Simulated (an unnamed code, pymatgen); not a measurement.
# NaHfAl3: calculated diffraction lines

Space group I4mm (no. 107), a = 3.9527 Å, c = 15.2078 Å.

| site | atom | x | y | z |
| --- | --- | --- | --- | --- |
| 2a | Hf | 1/2 | 1/2 | 0.4098 |
| 4b | Al | 0 | 1/2 | 0.2717 |
| 2a | Al | 0 | 0 | 0.4042 |
| 2a | Na | 1/2 | 1/2 | 0.1003 |

A made-up structure: cell and coordinates come from a PBE relaxation of a made-up starting structure.

Give the powder pattern for neutrons of λ = 1.5402 Å, 2θ from 0° to 70° (lines of intensity 2 or more; isotropic B of 0.59 Å² (Hf), 0.86 Å² (Al) and 0.91 Å² (Na)).

```
2θ (°)   d (Å)      I     hkl
11.625  7.6039   59.9     002
23.226  3.8256   15.6     101
23.373  3.8020    5.5     004
28.607  3.1171   32.5     103
31.987  2.7950   13.4     110
34.141  2.6234   65.5     112
35.376  2.5346   30.1     006
39.994  2.2519  100.0     114
45.866  1.9764   49.9     200
47.482  1.9128   15.2     202
47.717  1.9039    8.8     107
47.796  1.9010    9.8     008
48.429  1.8776   22.7     116
52.027  1.7559    6.7     211
52.100  1.7536    4.7     204
54.952  1.6691   18.8     213
59.222  1.5586   45.2     206
59.424  1.5537    6.5     109
60.847  1.5208    4.5  0 0 10
66.879  1.3975   25.0     220
68.151  1.3745    8.0     222
68.338  1.3712    9.3     217
68.401  1.3701   20.6     208
```

The strongest lines are 114 at 39.99°, 112 at 34.14° and 002 at 11.62°. These are simulated lines (pymatgen; kinematic powder neutron diffraction, constant wavelength, bound coherent scattering lengths of natural elements, Lorentz factor 1/(sin² θ cos θ), nuclear scattering alone).

Intensity goes as |F|² × multiplicity × Lorentz factor, with F = Σ b exp(−B s²) × Σ exp 2πi(hx + ky + lz) over the elements, s = sin θ/λ (b in fm):

| hkl | s (Å⁻¹) | Hf: b·T × phase sum | Al: b·T × phase sum | Na: b·T × phase sum | abs F | m | L | I |
| --- | --- | --- | --- | --- | --- | --- | --- | --- |
| 114 | 0.222 | 7.48 × (-1.28-1.54i) | 3.31 × (-4.90-3.42i) | 3.47 × (-1.63+1.16i) | 36.6 | 8 | 9.1 | 100.0 |
| 110 | 0.179 | 7.56 × (2.00) | 3.36 × (-2.00) | 3.53 × (2.00) | 15.5 | 4 | 13.7 | 13.4 |
| 008 | 0.263 | 7.39 × (-0.36+1.97i) | 3.25 × (2.04+5.54i) | 3.41 × (0.65-1.89i) | 26.8 | 2 | 6.7 | 9.8 |

For 114, |F| is 88 % of what all atoms in phase would give; for 110 it is 37 %.

Wall times of the underlying runs (NaHfAl3), all on 4 threads of Arm Neoverse V1, shared host:

| program | run | level | atoms | k-mesh | cutoff | wall time |
| --- | --- | --- | --- | --- | --- | --- |
| pymatgen | neutron powder pattern | – | – | – | – | 1.4 s |
| unnamed code | cell relaxation | PBE | 5 | 9×9×9 | 420 eV | 1.8 min |

[Logs are printed without paths, hosts, clocks, repeated set-up lines and the standing remarks that a program may print on its own settings, such as how far it seeks lower states.]

[A formula made up here can match a known compound.]
